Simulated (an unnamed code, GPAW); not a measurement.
# Ballistic transport through heptane-1,7-dithiol between two Au chains, from relaxation to T(E), part 3 of 4

Aim: the conductance of heptane-1,7-dithiol between two Au chains after relaxation, and whether geometry, basis or functional moves it most.

GPAW 26.7.0 and the unnamed code; unnamed-code plane waves; relaxation of the junction with the lead ends held (the session's first sound run).

So far, transmission at the Fermi level (one spin): step 3 (plane-wave reference (PBE)) 3.4e-4. Also open channels of the lead at the Fermi level (one spin): step 3 1.

### Step 4. Double-zeta polarised basis

The script solves lead and junction separately, takes H and S in the orbital basis, and joins semi-infinite leads through their self-energies; the dzp basis is the working standard.

This step: GPAW LCAO, PAW setups; Landauer transmission from Green's functions with principal layers (ASE), zero bias (GPAW 26.7.0).

File run.py:

```python
import json
import numpy as np
from ase import Atoms
from ase.transport.calculators import TransportCalculator
from gpaw import GPAW, FermiDirac
from gpaw.lcao.tools import get_lcao_hamiltonian
from scipy.linalg import eigh

# The junction with lead layers at both ends, along the third cell vector
device = Atoms(
    ['Au', 'Au', 'Au', 'Au', 'Au', 'Au', 'S', 'H', 'C', 'H', 'H', 'C', 'H', 'H', 'C', 'H', 'H', 'C', 'H', 'H', 'C', 'H', 'H', 'C', 'H', 'H', 'C', 'H', 'S', 'Au', 'Au', 'Au', 'Au', 'Au', 'Au'],
    positions=[
        [5.41878, 5.99799, 1.30000],
        [5.41878, 5.99799, 3.90000],
        [5.41878, 5.99799, 6.50000],
        [5.41878, 5.99799, 9.10000],
        [3.97079, 5.04635, 10.98524],
        [4.70075, 6.42916, 13.01624],
        [4.75281, 7.58874, 14.93279],
        [5.99910, 5.88335, 16.12721],
        [5.06720, 6.43207, 16.31934],
        [4.24495, 5.70252, 16.34776],
        [5.97851, 7.94162, 17.56379],
        [5.14131, 7.22855, 17.62410],
        [4.22702, 7.83401, 17.72749],
        [6.20602, 5.71546, 18.75915],
        [5.30822, 6.34620, 18.86823],
        [4.45273, 5.65457, 18.94478],
        [6.29304, 7.84152, 20.07516],
        [5.41729, 7.17537, 20.15198],
        [4.53957, 7.83902, 20.22815],
        [6.38517, 5.65678, 21.35925],
        [5.52932, 6.34786, 21.43667],
        [4.63225, 5.71668, 21.54853],
        [6.61193, 7.83879, 22.57115],
        [5.69876, 7.23237, 22.67876],
        [4.86100, 7.94460, 22.74046],
        [6.59818, 5.70696, 23.95364],
        [5.77838, 6.43902, 23.98523],
        [4.84609, 5.89393, 24.18492],
        [6.10547, 7.60035, 25.36468],
        [6.15459, 6.45218, 27.28736],
        [6.88789, 5.09161, 29.33244],
        [5.41878, 5.99799, 31.22247],
        [5.41878, 5.99799, 33.82247],
        [5.41878, 5.99799, 36.42247],
        [5.41878, 5.99799, 39.02247]],
    cell=[[10.83756, 0.0, 0.0], [0.0, 11.99597, 0.0], [0.0, 0.0, 40.32247]],
    pbc=True)

# One principal layer of the lead: the first 3 atoms of the device
lead = Atoms(
    ['Au', 'Au', 'Au'],
    positions=[
        [5.41878, 5.99799, 1.30000],
        [5.41878, 5.99799, 3.90000],
        [5.41878, 5.99799, 6.50000]],
    cell=[[10.83756, 0.0, 0.0], [0.0, 11.99597, 0.0], [0.0, 0.0, 7.8]],
    pbc=True)

settings = dict(mode='lcao', basis='dzp', xc='PBE', h=0.2,
                occupations=FermiDirac(0.1), maxiter=250,
                mixer=dict(beta=0.1, nmaxold=8, weight=100.0),
                convergence=dict(density=0.0001))
energies = np.arange(-2, 2 + 1e-9, 0.025)
eta = 0.0001
n1, n2 = 1, 1
# k and -k transmit alike, so half of the mesh across the current serves
mesh = [(i, j) for i in range(n1) for j in range(n2) if (i, j) <= (-i % n1, -j % n2)]
weights = np.array([1 if (i, j) == (-i % n1, -j % n2) else 2 for i, j in mesh]) / (n1 * n2)


def ground_state(atoms, size, txt):
    atoms.calc = GPAW(kpts={'size': size, 'gamma': True}, symmetry={'tolerance': 1e-3}, txt=txt, **settings)
    atoms.get_potential_energy()
    return atoms.calc.get_fermi_level()


def blocks(atoms, fermi, points, nz, cells):
    """H - E_F S and S between cell 0 and the cells above it, at each point across the current."""
    kz = np.arange(nz) / nz
    calc = atoms.calc.fixed_density(kpts=[(*k, z) for k in points for z in kz], symmetry='off', txt=None)
    H, S = get_lcao_hamiltonian(calc)
    H = (H - fermi * S).reshape(len(H), len(points), nz, *S.shape[1:])
    S = S.reshape(H.shape[1:])
    phases = [np.exp(-2j * np.pi * kz * R) / nz for R in cells]
    return [(np.einsum('skzij,z->ksij', H, p), np.einsum('kzij,z->kij', S, p)) for p in phases]


def pair(a, b):
    return np.block([[a, b], [b.T.conj(), a]])


def count_channels(h, s, cells, nk=240):
    """Half the number of times that the lead's bands cross each energy, unfolded to its shortest repeat."""
    b = len(h) // cells
    bands = []
    for k in (np.arange(nk + 1) + 0.5) / nk:
        hk, sk = h[:b, :b].copy(), s[:b, :b].copy()
        for R in range(1, cells):
            phase, block = np.exp(2j * np.pi * k * R), slice(R * b, (R + 1) * b)
            hk += h[:b, block] * phase + (h[:b, block] * phase).T.conj()
            sk += s[:b, block] * phase + (s[:b, block] * phase).T.conj()
        w, u = eigh(sk)
        x = u[:, w > 1e-5] / w[w > 1e-5]**0.5  # drop near-dependent combinations
        bands.append(np.r_[eigh(x.T.conj() @ hk @ x, eigvals_only=True), [1e9] * (w <= 1e-5).sum()])
    below = np.array(bands)[:, :, None] < energies
    return (below[1:] != below[:-1]).sum((0, 1)) / 2


fermi_lead = ground_state(lead, (1, 1, 15), 'lead.txt')
fermi_device = ground_state(device, (1, 1, 2), 'device.txt')
T, channels, eigen, tail, misfit, shifts = [], [], [], 0.0, 0.0, []
for first in range(0, len(mesh), 90):
    points = [(i / n1, j / n2) for i, j in mesh[first:first + 90]]
    (H0k, S0k), (H1k, S1k), (H2k, _) = blocks(lead, fermi_lead, points, 5, range(3))
    [(Hk, Sk)] = blocks(device, fermi_device, points, 2, [0])
    tail = max(tail, abs(H2k).max())
    for H0, S0, H1, S1, H, S in zip(H0k, S0k, H1k, S1k, Hk, Sk):
        n = len(S0)
        # Shift the lead onto the potential of the device's first layer
        shift = ((H[:, 0, 0] - H0[:, 0, 0]) / S0[0, 0]).real.mean()
        shifts.append(shift)
        misfit = max(misfit, abs(H[:, :n, :n] - H0 - shift * S0).max())
        Tk, Ck, Ek = [], [], []
        for s in range(len(H)):
            t = s % len(H0)  # a lead without moments serves both spins
            h1, s1 = pair(H0[t] + shift * S0, H1[t] + shift * S1), pair(S0, S1)
            leads = dict(h1=h1, s1=s1, energies=energies, eta=eta, eta1=eta, eta2=eta)
            calc = TransportCalculator(h=H[s], s=S, eigenchannels=3, **leads)
            Tk.append(calc.get_transmission())
            Ek.append(np.sort(calc.eigenchannels_ne, axis=0)[::-1])
            Ck.append(count_channels(h1, s1, 6))
        T.append(Tk)
        channels.append(Ck)
        eigen.append(Ek)
T, channels = np.array(T), np.array(channels)
mean, open_channels = np.einsum('kse,k->se', T, weights), np.einsum('kse,k->se', channels, weights)

print(f'basis functions: device {len(S)}, principal layer {n}')
print(f'Fermi level: lead {fermi_lead:.4f} eV, device {fermi_device:.4f} eV; lead shifted by {np.mean(shifts):.4f} eV')
print(f'largest coupling past the next layer {tail:.2e} eV, largest misfit of the first layer {misfit:.3f} eV')
print('  E-E_F (eV)   ' + 'T (one spin)  channels')
for e, t, c in zip(energies, mean.T, open_channels.T):
    print(f'{e:10.3f}  ', *[f'{x:11.4e}' for x in t], *[f'{x:9.4f}' for x in c])

kT = 8.617333e-5 * 300
fine = np.linspace(energies[0], energies[-1], 4001)
both = np.exp(np.interp(fine, energies, np.log(np.maximum(mean.sum(0) * 2 / len(mean), 1e-30))))
fermi = lambda mu: 1 / (1 + np.exp(np.clip((fine - mu) / kT, -200, 200)))
slope = fermi(0) * (1 - fermi(0)) / kT
G = np.trapezoid(both * slope, fine) / 2
seebeck = -np.trapezoid(both * slope * fine, fine) / (2 * G * 300) * 1e6
print(f'conductance at 300 K: {G:.5g} G0 a cell; thermopower {seebeck:.4g} uV/K')
bias = [0.1, 0.2, 0.5, 1.0, 1.5, 2.0]
current = [38.74 * np.trapezoid(both * (fermi(V / 2) - fermi(-V / 2)), fine) for V in bias]
for V, I in zip(bias, current):
    print(f'current from the zero-bias T(E) at {V} V: {I:.5g} uA')
zero = abs(energies).argmin()
json.dump(dict(energies=energies.tolist(), T=mean.tolist(), channels=open_channels.tolist(), G=G, seebeck=seebeck,
               bias=bias, current=current, tail=tail, misfit=misfit, shift=np.mean(shifts), n_device=len(S), n_lead=n,
               fermi=[fermi_lead, fermi_device], energy=device.get_potential_energy(),
               moments=device.get_magnetic_moments().tolist(), mesh=mesh, weights=weights.tolist(),
               T_k=T[:, :, zero].tolist(), eigen=np.array(eigen[0]).tolist()), open('result.json', 'w'))
```

On the command line:

```console
OMP_NUM_THREADS=1 OPENBLAS_NUM_THREADS=1 python run.py
```

Log:

```text
basis functions: device 367, principal layer 45
Fermi level: lead -5.0707 eV, device -4.4544 eV; lead shifted by -0.0123 eV
largest coupling past the next layer 2.46e-07 eV, largest misfit of the first layer 0.095 eV
  E-E_F (eV)   T (one spin)  [channel counts left out]
    -2.000    5.1562e-03
    -1.975    9.8626e-04
    -1.950    3.5595e-02
    -1.925    4.1591e-03
    -1.900    1.1867e-03
    -1.875    5.9461e-04
    -1.850    4.0771e-04
    -1.825    3.6967e-04
    -1.800    4.5466e-04
    -1.775    8.1798e-04
    -1.750    2.7353e-03
    -1.725    7.2162e-03
    -1.700    3.1849e-03
    -1.675    6.6939e-03
    -1.650    2.5503e-02
    -1.625    1.2182e-01
[...]
1.825    3.9416e-06
     1.850    3.9089e-06
     1.875    3.8833e-06
     1.900    3.8648e-06
     1.925    3.8536e-06
     1.950    3.8498e-06
     1.975    3.8535e-06
     2.000    3.8651e-06
conductance at 300 K: 0.0002647 G0 a cell; thermopower 27.45 uV/K
current from the zero-bias T(E) at 0.1 V: 0.0020687 uA
current from the zero-bias T(E) at 0.2 V: 0.0042372 uA
current from the zero-bias T(E) at 0.5 V: 0.0087885 uA
current from the zero-bias T(E) at 1.0 V: 0.011836 uA
current from the zero-bias T(E) at 1.5 V: 0.015529 uA
current from the zero-bias T(E) at 2.0 V: 0.025142 uA
```

This step gave:

* conductance: 2.65e-4 G₀
* largest coupling past the next principal layer: 2.46e-7 eV
* largest misfit of the first principal layer: 0.09521 eV
* shift that aligns the lead: -0.01226 eV
* basis functions of the junction: 367
* basis functions of a principal layer: 45
* transmission at the Fermi level (one spin): 2.59e-4

One spin. Transmission, zone mean against energy, zero at the Fermi level:

```csv
energy (eV),"transmission, zone mean"
-2.000,0.00516
-1.950,0.0356
-1.900,0.00119
-1.800,4.5e-4
-1.700,0.00318
-1.600,0.280
-1.500,0.00496
-1.400,0.00133
-1.325,0.166
-1.300,0.154
-1.200,0.0238
-1.100,0.00224
-1.000,9.4e-4
-0.900,4.7e-4
-0.800,2.6e-4
-0.700,1.9e-4
-0.600,1.4e-4
-0.500,1.1e-4
-0.400,8.8e-5
-0.300,6.3e-5
-0.200,3.4e-5
-0.100,3.8e-4
0.000,2.6e-4
0.100,1.8e-4
0.200,1.3e-4
0.300,9.2e-5
0.400,6.5e-5
0.500,4.7e-5
0.600,3.4e-5
0.700,2.6e-5
0.800,1.9e-5
0.900,1.5e-5
1.000,1.2e-5
1.100,9.6e-6
1.200,7.9e-6
1.300,6.7e-6
1.400,5.8e-6
1.500,5.1e-6
1.600,4.6e-6
1.700,4.2e-6
1.800,4.0e-6
1.900,3.9e-6
2.000,3.9e-6
```

Not self-consistent under bias; the bias window is split evenly. Current through one cell, from the zero-bias transmission against bias:

```csv
bias (V),"current through one cell, from the zero-bias transmission (nA)"
0.100,2.07
0.200,4.24
0.500,8.79
1.000,11.8
1.500,15.5
2.000,25.1
```

Table of transmission of the three most open eigenchannels by energy, zero at the Fermi level:

```csv
energy (eV),channel 1,channel 2,channel 3
-2.000,0.00514,1.8e-5,1.9e-8
-1.900,0.00119,6.3e-9,4.8e-9
-1.800,4.5e-4,1.9e-7,1.7e-7
-1.700,0.00318,7.9e-7,2.9e-9
-1.600,0.280,3.8e-7,2.2e-8
-1.500,0.00495,6.5e-7,3.4e-8
-1.400,0.00133,1.0e-6,2.1e-7
-1.300,0.154,2.0e-5,8.5e-9
-1.200,0.0238,1.8e-6,4.0e-9
-1.100,0.00224,1.5e-7,3.2e-9
-1.000,9.4e-4,2.8e-8,2.2e-9
-0.900,4.7e-4,9.0e-9,2.0e-9
-0.800,2.6e-4,5.3e-10,2.4e-10
-0.700,1.9e-4,6.2e-10,1.1e-10
-0.600,1.4e-4,7.9e-10,1.2e-10
-0.500,1.1e-4,1.2e-9,1.3e-10
-0.400,8.8e-5,2.5e-9,1.3e-10
-0.300,6.3e-5,9.1e-9,1.3e-10
-0.200,3.4e-5,6.9e-8,1.3e-11
-0.100,3.8e-4,0,0
0.000,2.6e-4,0,0
0.100,1.8e-4,0,0
0.200,1.3e-4,0,0
0.300,9.2e-5,0,0
0.400,6.5e-5,0,0
0.500,4.7e-5,0,0
0.600,3.4e-5,0,0
0.700,2.6e-5,0,0
```

At the Fermi level T is 2.6e-4 against 3.4e-4 in plane waves. Couplings past the next layer reach 2.5e-7 eV, small enough to drop; the matrix elements of the cell's first layer differ from the bulk lead's by up to 0.095 eV. That layer keeps its own values in the calculation, and only beyond it is the lead taken as perfect. The Fermi levels of lead and junction count from different zeros of potential, one for each periodic cell; with both set to zero, the small remaining shift is what aligns them. Without spin-orbit coupling, which is large for these atoms, channel counts and T are those of the scalar-relativistic bands. By hand: G = 2.65e-4 × 77.48 μS = 0.0205 μS, a resistance of 48758 kΩ; at 0.1 V a linear junction would pass 0.00205 μA, and the integral over the bias window gives 0.00207 μA.

### Step 5. Single-zeta polarised basis

The second zeta is dropped, the polarisation orbitals stay.

Edit run.py of step 4 so:

```diff
@@ -60,3 +60,3 @@
 
-settings = dict(mode='lcao', basis='dzp', xc='PBE', h=0.2,
+settings = dict(mode='lcao', basis='szp(dzp)', xc='PBE', h=0.2,
                 occupations=FermiDirac(0.1), maxiter=250,
```

Log:

```text
basis functions: device 245, principal layer 27
Fermi level: lead -4.9095 eV, device -4.4238 eV; lead shifted by -0.0230 eV
largest coupling past the next layer 2.47e-07 eV, largest misfit of the first layer 0.142 eV
  E-E_F (eV)   T (one spin)  [channel counts left out]
    -2.000    5.0520e-04
    -1.975    1.2341e-04
    -1.950    8.3502e-04
[...]
1.975    6.6175e-06
     2.000    6.7790e-06
conductance at 300 K: 8.5776e-05 G0 a cell; thermopower -2.723 uV/K
current from the zero-bias T(E) at 0.1 V: 0.00065288 uA
current from the zero-bias T(E) at 0.2 V: 0.0012615 uA
current from the zero-bias T(E) at 0.5 V: 0.0033271 uA
current from the zero-bias T(E) at 1.0 V: 0.0043994 uA
current from the zero-bias T(E) at 1.5 V: 0.0053432 uA
current from the zero-bias T(E) at 2.0 V: 0.0071102 uA
```

This step gave:

| Property | Result |
| --- | --- |
| conductance | 8.58e-5 G₀ |
| largest coupling past the next principal layer | 2.47e-7 eV |
| largest misfit of the first principal layer | 0.1419 eV |
| shift that aligns the lead | -0.02301 eV |
| basis functions of the junction | 245 |
| basis functions of a principal layer | 27 |
| transmission at the Fermi level (one spin) | 9.04e-5 |

The conductance, 8.6e-5 G₀, lies 68 % below that of the dzp run. At -0.125 eV T drops to or jumps from 1.6e-5 where the lead's channel count changes: a band edge of the lead lies in the thermal window, and enters the average.

### Step 6. Minimal basis

One function for each valence shell of the setup, as for a first survey of a large system.

Edit run.py of step 5 so:

```diff
@@ -60,3 +60,3 @@
 
-settings = dict(mode='lcao', basis='szp(dzp)', xc='PBE', h=0.2,
+settings = dict(mode='lcao', basis='sz(dzp)', xc='PBE', h=0.2,
                 occupations=FermiDirac(0.1), maxiter=250,
```

Log:

```text
basis functions: device 122, principal layer 18
Fermi level: lead -4.8516 eV, device -4.4336 eV; lead shifted by -0.0196 eV
largest coupling past the next layer 2.47e-07 eV, largest misfit of the first layer 0.137 eV
  E-E_F (eV)   T (one spin)  channels
    -2.000    5.6702e-04    3.0000
    -1.975    9.4788e-05    3.0000
    -1.950    2.7908e-04    3.0000
[...]
1.975    6.0816e-06    1.0000
     2.000    6.2056e-06    1.0000
conductance at 300 K: 6.5276e-05 G0 a cell; thermopower 0.3317 uV/K
current from the zero-bias T(E) at 0.1 V: 0.0004977 uA
current from the zero-bias T(E) at 0.2 V: 0.00094733 uA
current from the zero-bias T(E) at 0.5 V: 0.0019478 uA
current from the zero-bias T(E) at 1.0 V: 0.0027223 uA
current from the zero-bias T(E) at 1.5 V: 0.0033984 uA
current from the zero-bias T(E) at 2.0 V: 0.0043276 uA
```

This step gave:

| Property | Result |
| --- | --- |
| conductance | 6.53e-5 G₀ |
| largest misfit of the first principal layer | 0.1372 eV |
| shift that aligns the lead | -0.01961 eV |
| basis functions of the junction | 122 |
| basis functions of a principal layer | 18 |
| transmission at the Fermi level (one spin) | 6.77e-5 |

One spin. The transmission, zone mean by energy, zero at the Fermi level:

energy (eV), log10 transmission, zone mean and a bar from the least value:
```
   -2.000       -3.2 #################
   -1.800       -4.0 ##########
   -1.600       -2.6 #######################
   -1.575       -1.9 ############################
   -1.400       -3.3 ################
   -1.325       -1.7 ##############################
   -1.250       -2.2 ##########################
   -1.200       -3.2 #################
   -1.000       -4.2 ########
   -0.800       -4.6 ######
   -0.600       -4.8 ####
   -0.400       -5.0 ##
   -0.200       -4.5 #######
    0.000       -4.2 #########
    0.200       -4.3 ########
    0.400       -4.6 ######
    0.600       -4.8 ####
    0.800       -4.9 ###
    1.000       -5.1 ##
    1.200       -5.2 #
    1.400       -5.2 
    1.600       -5.3 
    1.800       -5.3 
    2.000       -5.2 #
```

The conductance, 6.5e-5 G₀, lies 75 % below that of the dzp run. At -0.15 eV T drops to or jumps from 5.4e-6 where the lead's channel count changes: a band edge of the lead lies in the thermal window, and enters the average.

### Step 7. RPBE in the dzp basis: xc = "RPBE"

Back in the dzp basis, the functional changes from PBE to RPBE, to set the spread between functionals beside that between bases.

Edit run.py of step 6 so:

```diff
@@ -60,3 +60,3 @@
 
-settings = dict(mode='lcao', basis='sz(dzp)', xc='PBE', h=0.2,
+settings = dict(mode='lcao', basis='dzp', xc='RPBE', h=0.2,
                 occupations=FermiDirac(0.1), maxiter=250,
```

Log:

```text
basis functions: device 367, principal layer 45
Fermi level: lead -4.9371 eV, device -4.3451 eV; lead shifted by -0.0128 eV
largest coupling past the next layer 2.64e-07 eV, largest misfit of the first layer 0.089 eV
  E-E_F (eV)   T (one spin)  [channel counts left out]
    -2.000    3.2186e-03
    -1.975    5.9032e-04
    -1.950    1.5081e-02
[...]
1.975    3.5831e-06
     2.000    3.5799e-06
conductance at 300 K: 0.00025782 G0 a cell; thermopower 24.08 uV/K
current from the zero-bias T(E) at 0.1 V: 0.0020078 uA
current from the zero-bias T(E) at 0.2 V: 0.0040545 uA
current from the zero-bias T(E) at 0.5 V: 0.0081448 uA
current from the zero-bias T(E) at 1.0 V: 0.011301 uA
current from the zero-bias T(E) at 1.5 V: 0.015374 uA
current from the zero-bias T(E) at 2.0 V: 0.027187 uA
```

Numbers from this step:

| Item | Value |
| --- | --- |
| conductance | 2.58e-4 G₀ |
| largest coupling past the next principal layer | 2.64e-7 eV |
| largest misfit of the first principal layer | 0.08870 eV |
| shift that aligns the lead | -0.01278 eV |
| basis functions of the junction | 367 |
| basis functions of a principal layer | 45 |
| transmission at the Fermi level (one spin) | 2.54e-4 |

The conductance, 2.6e-4 G₀, lies 2.6 % below that of the dzp run.

(Part 3 of 4 ends here.)

[Logs are printed without paths, hosts, clocks, repeated set-up lines and the standing remarks that a program may print on its own settings, such as how far it seeks lower states.]

[Hosts, paths, dates, database ids (printed as entryN), source tags and the programs' standing remarks are cut or masked in the printed files.]
